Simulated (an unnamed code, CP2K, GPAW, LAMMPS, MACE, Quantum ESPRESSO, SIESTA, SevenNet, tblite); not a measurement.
# CP2K on glassy 83P2O5-8BaO-8K2O (mol %) (75 atoms): settings against a plane-wave reference, part 2 of 2

Aim: run glassy 83P2O5-8BaO-8K2O (mol %) (75 atoms) in CP2K and see how near its forces come to a plane-wave reference.

Program: CP2K 2026.2; the method stands at each step. Banners, paths, timers and routine set-up lines are dropped from the logs unmarked, and long logs keep their key lines alone; longer cuts are marked.

So far. Step 2 (PBE, DZVP-UZH, 600/50 Ry, diagonalisation): Forces lie 9.3 % from the reference's. Step 3 (PBE, SZV-MOLOPT-SR, 600/50 Ry, diagonalisation): Against the first run (9.3 %), the force difference from the reference is 202 %, with 303 basis functions against 978; this set comes with other potentials too, so the change isn't the basis's alone.

### Step 4. PBE, DZVP-MOLOPT-SR, 600/50 Ry, diagonalisation

Method: Kohn-Sham DFT, PBE, GTH-PBE pseudopotentials, Gaussian and plane waves, DZVP-MOLOPT-SR-GTH, diagonalisation.

Contents of input.inp:

```
&GLOBAL
  PROJECT cell
  RUN_TYPE ENERGY_FORCE
  PRINT_LEVEL LOW
&END GLOBAL
&FORCE_EVAL
  METHOD QS
  STRESS_TENSOR ANALYTICAL
  &DFT
    BASIS_SET_FILE_NAME BASIS_MOLOPT
    POTENTIAL_FILE_NAME GTH_POTENTIALS
    &MGRID
      CUTOFF 600
      REL_CUTOFF 50
      NGRIDS 5
    &END MGRID
    &QS
      EPS_DEFAULT 1.0E-12
    &END QS
    &SCF
      SCF_GUESS ATOMIC
      EPS_SCF 1.0E-06
      MAX_SCF 200
      ADDED_MOS 14
      &DIAGONALIZATION
        ALGORITHM STANDARD
      &END DIAGONALIZATION
      &SMEAR ON
        METHOD FERMI_DIRAC
        ELECTRONIC_TEMPERATURE [K] 580
      &END SMEAR
      &MIXING
        METHOD BROYDEN_MIXING
        ALPHA 0.3
        NBROYDEN 8
      &END MIXING
      &PRINT
        &RESTART OFF
        &END RESTART
      &END PRINT
    &END SCF
    &XC
      &XC_FUNCTIONAL PBE
      &END XC_FUNCTIONAL
    &END XC
    &PRINT
      &MULLIKEN ON
      &END MULLIKEN
      &HIRSHFELD ON
        SHAPE_FUNCTION DENSITY
      &END HIRSHFELD
      &MO ON
        EIGENVALUES T
        OCCUPATION_NUMBERS T
        MO_INDEX_RANGE 209 232
        &EACH
          QS_SCF 0
        &END EACH
        ADD_LAST NUMERIC
      &END MO
    &END PRINT
  &END DFT
  &SUBSYS
    &CELL
      A 10.13964 0.00000 0.00000
      B 0.00000 10.13964 0.00000
      C 0.00000 0.00000 10.13964
    &END CELL
    &TOPOLOGY
      COORD_FILE_NAME structure.xyz
      COORD_FILE_FORMAT XYZ
    &END TOPOLOGY
    &KIND P
      BASIS_SET DZVP-MOLOPT-SR-GTH-q5
      POTENTIAL GTH-PBE-q5
    &END KIND
    &KIND Ba
      BASIS_SET DZVP-MOLOPT-SR-GTH-q10
      POTENTIAL GTH-PBE-q10
    &END KIND
    &KIND K
      BASIS_SET DZVP-MOLOPT-SR-GTH-q9
      POTENTIAL GTH-PBE-q9
    &END KIND
    &KIND O
      BASIS_SET DZVP-MOLOPT-SR-GTH-q6
      POTENTIAL GTH-PBE-q6
    &END KIND
  &END SUBSYS
  &PRINT
    &FORCES ON
    &END FORCES
    &STRESS_TENSOR ON
    &END STRESS_TENSOR
  &END PRINT
&END FORCE_EVAL
```

Contents of structure.xyz:

```xyz
75

[... 75 atom lines left out: the same atoms as in the first run ...]
```

Run with:

```
$ OMP_NUM_THREADS=2 cp2k.psmp -i input.inp > output.txt
```

Numbers of over 12 decimals in the logs are rounded to 6 here.

Log:

```text
CP2K| version string:                                       CP2K version 2026.2
 CP2K| Input file name                                                 input.inp
 GLOBAL| Basis set file name                                        BASIS_MOLOPT
 GLOBAL| Potential file name                                      GTH_POTENTIALS
 GLOBAL| Run type                                                   ENERGY_FORCE
 GLOBAL| Total number of message passing processes                             1
 GLOBAL| Number of threads for this process                                    2
 TOTAL NUMBERS AND MAXIMUM NUMBERS
  Total number of            - Atomic kinds:                                   4
                             - Atoms:                                         75
[... lines left out ...]
                        Smear method:                                FERMI_DIRAC
[... lines left out ...]
 Number of electrons:                                                        440
[... lines left out ...]
  Step     Update method    Convergence         Total energy    Change
[... lines left out ...]
  *** SCF run converged in    23 steps ***
[... lines left out ...]
  Fermi energy:                                                 0.162029
  Total energy:                                             -1048.495029
  Total energy (extrapolated to T->0):                      -1048.493539
[... lines left out ...]
 MO| E(Fermi):            0.162029 a.u.          4.409021 eV
[... lines left out ...]
 !-----------------------------------------------------------------------------!
 !-----------------------------------------------------------------------------!
                           Hirshfeld Charges
  #Atom  Element  Kind  Ref Charge     Population                    Net charge
      1       P      1       5.000          4.494                         0.506
      2       P      1       5.000          4.536                         0.464
      3       P      1       5.000          4.418                         0.582
[...]
74       O      4       6.000          6.319                        -0.319
     75       O      4       6.000          6.371                        -0.371
  Total Charge                                                           -0.000
 !-----------------------------------------------------------------------------!
 ENERGY| Total FORCE_EVAL ( QS ) energy [hartree]          -1048.495028
 FORCES| Atomic forces [hartree/bohr]
 FORCES|   Atom     x               y               z               |f|
 FORCES|      1  3.26593563E-02 -1.11478205E-02 -5.96450132E-04   3.45146811E-02
 FORCES|      2 -1.12250416E-01  4.14435249E-03  4.76690520E-02   1.22023236E-01
 FORCES|      3  2.44918369E-02 -3.07504668E-02  9.28434438E-02   1.00823342E-01
[...]
FORCES|     74 -3.92807134E-03 -1.09120984E-02  2.54584279E-03   1.18737085E-02
 FORCES|     75 -1.53467953E-02  1.50982601E-02  1.78700761E-03   2.16026615E-02
 FORCES| Sum    -1.33939003E-03 -4.99079487E-03 -4.21109343E-04
 FORCES| Total atomic force                                       5.18452815E-03
 STRESS| Analytical stress tensor [bar]
 STRESS|                        x                   y                   z
 STRESS|      x        1.28933186627E+04  -9.06536635222E+03  -6.87571235543E+03
 STRESS|      y       -9.06536635222E+03   3.41491034557E+04   1.55485731363E+03
 STRESS|      z       -6.87571235543E+03   1.55485731363E+03   7.17636256602E+04
 STRESS| 1/3 Trace                                             3.96020159262E+04
```

Compared with the plane-wave run:

| Quantity | Value |
| --- | --- |
| r.m.s. force component | 1.631 eV/Å |
| r.m.s. difference of force components | 198.5 meV/Å |
| longest difference of force vectors | 724.3 meV/Å |
| force difference over r.m.s. force | 12.96 % |
| slope of forces against the reference's | 1.059 |
| correlation of force components | 0.9941 |
| pressure | 3.96 GPa |
| pressure difference | 0.9049 GPa |

Against the first run (9.3 %), the force difference from the reference is 13 %, with 978 basis functions against 978; this set comes with other potentials too, so the change isn't the basis's alone.

### Step 5. Side by side

Differences are against the plane-wave reference, forces as r.m.s. over components; share is that over the reference's r.m.s. force, slope the least-squares factor from reference forces to these. Total energies of different programs have different zeros and aren't compared.

| run | Δ force, r.m.s. (meV/Å) | share (%) | slope | Δ pressure (GPa) |
| --- | --- | --- | --- | --- |
| CP2K PBE, DZVP-UZH, 600/50 Ry, diagonalisation | 142 | 9.29 | 1.034 | 0.474 |
| CP2K PBE, SZV-MOLOPT-SR, 600/50 Ry, diagonalisation (coarse) | 3092 | 202 | 0.993 | 45.8 |
| CP2K PBE, DZVP-MOLOPT-SR, 600/50 Ry, diagonalisation | 199 | 13.0 | 1.059 | 0.905 |

Rows marked coarse were listed beforehand as settings not expected to be converged; some can still land near the reference.

Mean charges by element (e), by run and scheme:

| run | scheme | P | Ba | K | O |
| --- | --- | --- | --- | --- | --- |
| CP2K PBE, DZVP-UZH, 600/50 Ry, diagonalisation | Mulliken | +1.11 | +1.46 | +0.80 | -0.49 |
| CP2K PBE, DZVP-UZH, 600/50 Ry, diagonalisation | Hirshfeld | +0.55 | +0.53 | +0.36 | -0.23 |
| CP2K PBE, DZVP-MOLOPT-SR, 600/50 Ry, diagonalisation | Mulliken | +0.73 | +1.36 | +0.69 | -0.33 |
| CP2K PBE, DZVP-MOLOPT-SR, 600/50 Ry, diagonalisation | Hirshfeld | +0.55 | +0.56 | +0.37 | -0.24 |

Further runs of this program without a result: CP2K GFN1-xTB, diagonalisation (not converged).

### Step 6. Summary of results

- nearest in forces: CP2K PBE, DZVP-UZH, 600/50 Ry, diagonalisation, 9.3 %

What this shows: The PBE runs in local orbitals, coarse settings apart, differ by 9.3 % (CP2K PBE, DZVP-UZH, 600/50 Ry, diagonalisation) to 13 % (CP2K PBE, DZVP-MOLOPT-SR, 600/50 Ry, diagonalisation); basis, grid and potentials can all enter. Runs with settings chosen to be coarse differ by 202 % (CP2K PBE, SZV-MOLOPT-SR, 600/50 Ry, diagonalisation), their programs' other errors included. In pressure, CP2K PBE, SZV-MOLOPT-SR, 600/50 Ry, diagonalisation misses by +45.8 GPa, at the same functional. Charges hang on scheme and program or settings: among these rows the mean for Ba runs from +0.53 to +1.46 e. The reference's pressure holds the uncorrected Pulay stress of its 60 Ry basis, so small pressure differences, and their order, may be the reference's own error. In our tests on small cells the SSSP efficiency potentials stood apart from two norm-conserving sets, for C–F bonds most and for P–O bonds less, so differences between them and other runs here needn't be the other run's error. The quench rate of 20 K/ps is many orders above laboratory rates, so the cell is likely richer in defects and strain than a real sample. The network of bonds at the start is that of the classical potential that made the cell, and needn't be the one that DFT or experiment would give. The reference's stress is far from hydrostatic: its diagonal is 0.6, 2.3, 6.3 GPa, compression counted positive. The electronic-structure runs sample only Γ, in a cell whose shortest periodic width is 10 Å. Spin–orbit coupling is left out, which matters for the levels of the heavy elements.

[Also dropped from logs without a mark: logging warnings of Python, and SIESTA's first energy breakdown and zero terms.]

[Logs are printed without paths, hosts, clocks, repeated set-up lines and the standing remarks that a program may print on its own settings, such as how far it seeks lower states.]

[Hosts, paths, dates, database ids (printed as entryN), source tags and the programs' standing remarks are cut or masked in the printed files.]

[This study's Quantum ESPRESSO runs used version 7.5.]
